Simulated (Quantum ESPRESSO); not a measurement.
**BeSi (Pm-3m): what a setting does to the phonons**

Which settings are enough for the phonons of BeSi (Pm-3m)?

Calculated with Quantum ESPRESSO 7.5; DFT LDA, scalar-relativistic, plane waves, JTH PAW pseudopotentials.

The structure was built from a prototype and need not be the compound's stable phase.

## 1. The starting structure

The structure is cubic, space group Pm-3m (No. 221). Conventional cell: a = 2.796 Å, b = 2.796 Å, c = 2.796 Å, α = 90.00°, β = 90.00°, γ = 90.00°. Be has 8 Si at 2.42 Å nearest. Si has 8 Be at 2.42 Å nearest. Farther neighbours are not listed.

As a file:

```
Be Si
1.0
     2.79566    0.00000    0.00000
     0.00000    2.79566    0.00000
     0.00000    0.00000    2.79566
Be Si
1 1
Direct
  0.00000 0.00000 0.00000
  0.50000 0.50000 0.50000
```

## 2. A first look

Before anything dear is run, a loose run with smearing shows whether this is a metal and how far the cell is from rest.

probe.in

```
&control
   calculation = 'scf'
   prefix = 'x'
   outdir = './tmp'
   pseudo_dir = './pseudo'
   tprnfor = .true.
   tstress = .true.
   verbosity = 'high'
/
&system
   ibrav = 1
   celldm(1) = 5.28302518
   nat = 2
   ntyp = 2
   ecutwfc = 50.0
   ecutrho = 250.0
   occupations = 'smearing'
   smearing = 'gaussian'
   degauss = 0.01
/
&electrons
   conv_thr = 1.0d-07
   mixing_beta = 0.7
   electron_maxstep = 100
/
ATOMIC_SPECIES
 Be      9.0122  Be.upf
 Si     28.0850  Si.upf
ATOMIC_POSITIONS crystal
 Be     0.000000000   0.000000000   0.000000000
 Si     0.500000000   0.500000000   0.500000000
K_POINTS automatic
 6 6 6 0 0 0
```

Run with:

```
$ OMP_NUM_THREADS=1 mpirun -n 4 pw.x -nk 4 -in probe.in > probe.out
```

The log of the run:

```text
[banners, grids, parts of the stress and lines that vanish by symmetry left out]
Program PWSCF v.7.5
     file Be.upf: wavefunction(s)  2P 0P renormalized
     file Si.upf: wavefunction(s)  0S 0P renormalized
[...]
kinetic-energy cutoff     =      50.0000  Ry
     charge density cutoff     =     250.0000  Ry
     scf convergence threshold =      1.0E-07
[...]
Exchange-correlation= SLA PW NOGX NOGC
                           (   1   4   0   0   0   0   0)
[...]
48 Sym. Ops., with inversion, found
[...]
(     0          1          0      )
                  (     0          0          1      )
[...]
(  0.0000000  1.0000000  0.0000000 )
                  (  0.0000000  0.0000000  1.0000000 )
[...]
(     0         -1          0      )
                  (     0          0          1      )
[...]
(  0.0000000 -1.0000000  0.0000000 )
[...]
(     0          0          1      )
                  (     1          0          0      )
[...]
( -1.0000000  0.0000000  0.0000000 )
                  (  0.0000000  1.0000000  0.0000000 )
[...]
number of k points=    20  Gaussian smearing, width (Ry)=  0.0100
[...]
End of self-consistent calculation
[...]
the Fermi energy is    10.3302 ev
!    total energy              =     -73.77656051 Ry
[...]
convergence has been achieved in   5 iterations
[...]
atom    1 type  1   force =     0.00000000    0.00000000    0.00000000
     atom    2 type  2   force =     0.00000000    0.00000000    0.00000000
[...]
Total force =     0.000000     Total SCF correction =     0.000000
[...]
total   stress  (Ry/bohr**3)                   (kbar)     P=       -6.59
[...]
XML data file, charge density, pseudopotentials, collected wavefunctions

   JOB DONE.
```

The job ended after 1.4 s (4 MPI ranks of Arm Neoverse V1, shared host).

This step gave:

```yaml
volume_per_atom: 10.92 Å³
pressure: -0.659 GPa
gap_on_the_k_mesh: 0 eV
```

No gap opens on this mesh, so smearing is kept; the start stands at -0.66 GPa.

## 3. Relaxing the cell and atoms

The harmonic expansion starts where the forces on the atoms vanish, and stress shifts the frequencies, so cell and atoms are relaxed with tight thresholds.

relax.in

```
&control
   calculation = 'vc-relax'
   prefix = 'x'
   outdir = './tmp'
   pseudo_dir = './pseudo'
   tprnfor = .true.
   tstress = .true.
   forc_conv_thr = 2.0d-05
   etot_conv_thr = 1.0d-07
   nstep = 40
/
&system
   ibrav = 1
   celldm(1) = 5.28302518
   nat = 2
   ntyp = 2
   ecutwfc = 50.0
   ecutrho = 250.0
   occupations = 'smearing'
   smearing = 'mv'
   degauss = 0.02
/
&electrons
   conv_thr = 1.0d-11
   mixing_beta = 0.7
   electron_maxstep = 100
/
&ions
/
&cell
   press_conv_thr = 0.2
/
ATOMIC_SPECIES
 Be      9.0122  Be.upf
 Si     28.0850  Si.upf
ATOMIC_POSITIONS crystal
 Be     0.000000000   0.000000000   0.000000000
 Si     0.500000000   0.500000000   0.500000000
K_POINTS automatic
 12 12 12 0 0 0
```

Run with:

```
$ OMP_NUM_THREADS=1 mpirun -n 4 pw.x -nk 4 -in relax.in > relax.out
```

The log of the run:

```text
[banners, grids, parts of the stress and lines that vanish by symmetry left out]
[banner, memory and clock lines left out]
Program PWSCF v.7.5

[...]
kinetic-energy cutoff     =      50.0000  Ry
     charge density cutoff     =     250.0000  Ry
     scf convergence threshold =      1.0E-11
[...]
energy convergence thresh.=      1.0E-07
     force convergence thresh. =      2.0E-05
     press convergence thresh. =      2.0E-01
     Exchange-correlation= SLA PW NOGX NOGC
                           (   1   4   0   0   0   0   0)
[...]
48 Sym. Ops., with inversion, found
[...]
number of k points=    84  Marzari-Vanderbilt smearing, width (Ry)=  0.0200
[...]
End of self-consistent calculation
[...]
the Fermi energy is    10.5852 ev
!    total energy              =     -73.78105185 Ry
[...]
convergence has been achieved in   7 iterations
[...]
atom    1 type  1   force =     0.00000000    0.00000000    0.00000000
     atom    2 type  2   force =     0.00000000    0.00000000    0.00000000
     Total force =     0.000000     Total SCF correction =     0.000000
[...]
total   stress  (Ry/bohr**3)                   (kbar)     P=        0.06
[...]
bfgs converged in   1 scf cycles and   0 bfgs steps
[...]
End of BFGS Geometry Optimization
     Final enthalpy           =     -73.7810518527 Ry
[...]
CELL_PARAMETERS (alat=  5.28302518)
[...]
ATOMIC_POSITIONS (crystal)
Be               0.0000000000        0.0000000000        0.0000000000
Si               0.5000000000        0.5000000000        0.5000000000
[...]
Final scf calculation at the relaxed structure.
[...]
kinetic-energy cutoff     =      50.0000  Ry
     charge density cutoff     =     250.0000  Ry
     scf convergence threshold =      1.0E-11
[...]
press convergence thresh. =      2.0E-01
     Exchange-correlation= SLA PW NOGX NOGC
                           (   1   4   0   0   0   0   0)
[...]
48 Sym. Ops., with inversion, found
[...]
number of k points=    84  Marzari-Vanderbilt smearing, width (Ry)=  0.0200
[...]
c_bands:  1 eigenvalues not converged
     c_bands:  1 eigenvalues not converged
     c_bands:  1 eigenvalues not converged
[...]
End of self-consistent calculation
[...]
the Fermi energy is    10.5852 ev
!    total energy              =     -73.78105185 Ry
[...]
convergence has been achieved in   7 iterations
[...]
atom    1 type  1   force =     0.00000000    0.00000000    0.00000000
     atom    2 type  2   force =     0.00000000    0.00000000    0.00000000
     Total force =     0.000000     Total SCF correction =     0.000000
[...]
total   stress  (Ry/bohr**3)                   (kbar)     P=        0.07
[...]
XML data file, charge density, pseudopotentials, collected wavefunctions
```

Run time: 5.2 s. Hardware: 4 MPI ranks.

Little changed from the start: no atom moved by 0.005 Å and no cell edge by 0.1 %.

This step gave:

- pressure: 0.007000 GPa

## 4. Self-consistent run for the response

The response is built on this ground state, so it is converged far tighter than an energy would need. Smearing stays on, as the first look found no gap above 0.3 eV.

scf.in

```
&control
   calculation = 'scf'
   prefix = 'x'
   outdir = './tmp'
   pseudo_dir = './pseudo'
   tprnfor = .true.
   tstress = .true.
/
&system
   ibrav = 1
   celldm(1) = 5.28302518
   nat = 2
   ntyp = 2
   ecutwfc = 50.0
   ecutrho = 250.0
   occupations = 'smearing'
   smearing = 'mv'
   degauss = 0.02
/
&electrons
   conv_thr = 1.0d-12
   mixing_beta = 0.7
   electron_maxstep = 100
/
ATOMIC_SPECIES
 Be      9.0122  Be.upf
 Si     28.0850  Si.upf
ATOMIC_POSITIONS crystal
 Be     0.000000000   0.000000000   0.000000000
 Si     0.500000000   0.500000000   0.500000000
K_POINTS automatic
 12 12 12 0 0 0
```

Run with:

```
$ OMP_NUM_THREADS=1 mpirun -n 4 pw.x -nk 4 -in scf.in > scf.out
```

The log of the run:

```text
[banners, grids, parts of the stress and lines that vanish by symmetry left out]
[banner, memory and clock lines left out]
Program PWSCF v.7.5

[...]
kinetic-energy cutoff     =      50.0000  Ry
     charge density cutoff     =     250.0000  Ry
     scf convergence threshold =      1.0E-12
[...]
Exchange-correlation= SLA PW NOGX NOGC
                           (   1   4   0   0   0   0   0)
[...]
48 Sym. Ops., with inversion, found
[...]
number of k points=    84  Marzari-Vanderbilt smearing, width (Ry)=  0.0200
[...]
End of self-consistent calculation
[...]
the Fermi energy is    10.5852 ev
!    total energy              =     -73.78105185 Ry
[...]
convergence has been achieved in   8 iterations
[...]
atom    1 type  1   force =     0.00000000    0.00000000    0.00000000
     atom    2 type  2   force =     0.00000000    0.00000000    0.00000000
     Total force =     0.000000     Total SCF correction =     0.000000
[...]
total   stress  (Ry/bohr**3)                   (kbar)     P=        0.06
[...]
XML data file, charge density, pseudopotentials, collected wavefunctions
```

Run time: 3 s. Hardware: 4 MPI ranks; 12 s of CPU time.

Numbers from this step:

```
pressure : 0.006000 GPa
```

The cell stands at 0.0060 GPa, close enough for phonons.

## 5. Self-consistent run for the response, cutoff 18 Ry

Energy, stress and frequencies converge at unlike rates, so the cutoff is scanned on the frequencies themselves.

scf.in: that of step 4 with these lines changed.

```diff
@@ -13,4 +13,4 @@
    ntyp = 2
-   ecutwfc = 50.0
-   ecutrho = 250.0
+   ecutwfc = 18.0
+   ecutrho = 90.0
    occupations = 'smearing'
```

The log of the run:

```text
[banners, grids, parts of the stress and lines that vanish by symmetry left out]
[banner, memory and clock lines left out]
Program PWSCF v.7.5

[...]
kinetic-energy cutoff     =      18.0000  Ry
     charge density cutoff     =      90.0000  Ry
     scf convergence threshold =      1.0E-12
[...]
Exchange-correlation= SLA PW NOGX NOGC
                           (   1   4   0   0   0   0   0)
[...]
48 Sym. Ops., with inversion, found
[...]
number of k points=    84  Marzari-Vanderbilt smearing, width (Ry)=  0.0200
[...]
End of self-consistent calculation
[...]
the Fermi energy is    10.5756 ev
!    total energy              =     -73.54903507 Ry
[...]
convergence has been achieved in   8 iterations
[...]
atom    1 type  1   force =     0.00000000    0.00000000    0.00000000
     atom    2 type  2   force =     0.00000000    0.00000000    0.00000000
     Total force =     0.000000     Total SCF correction =     0.000000
[...]
total   stress  (Ry/bohr**3)                   (kbar)     P=     -831.26
[...]
XML data file, charge density, pseudopotentials, collected wavefunctions
```

Wall time 1.2 s (4 MPI ranks).

(Part 1 of 8 ends here.)

[Host names and launcher messages were left out of these logs when they were recorded.]

[Logs are printed without paths, hosts, clocks, repeated set-up lines and the standing remarks that a program may print on its own settings, such as how far it seeks lower states.]

[Hosts, paths, dates, database ids (printed as entryN), source tags and the programs' standing remarks are cut or masked in the printed files.]
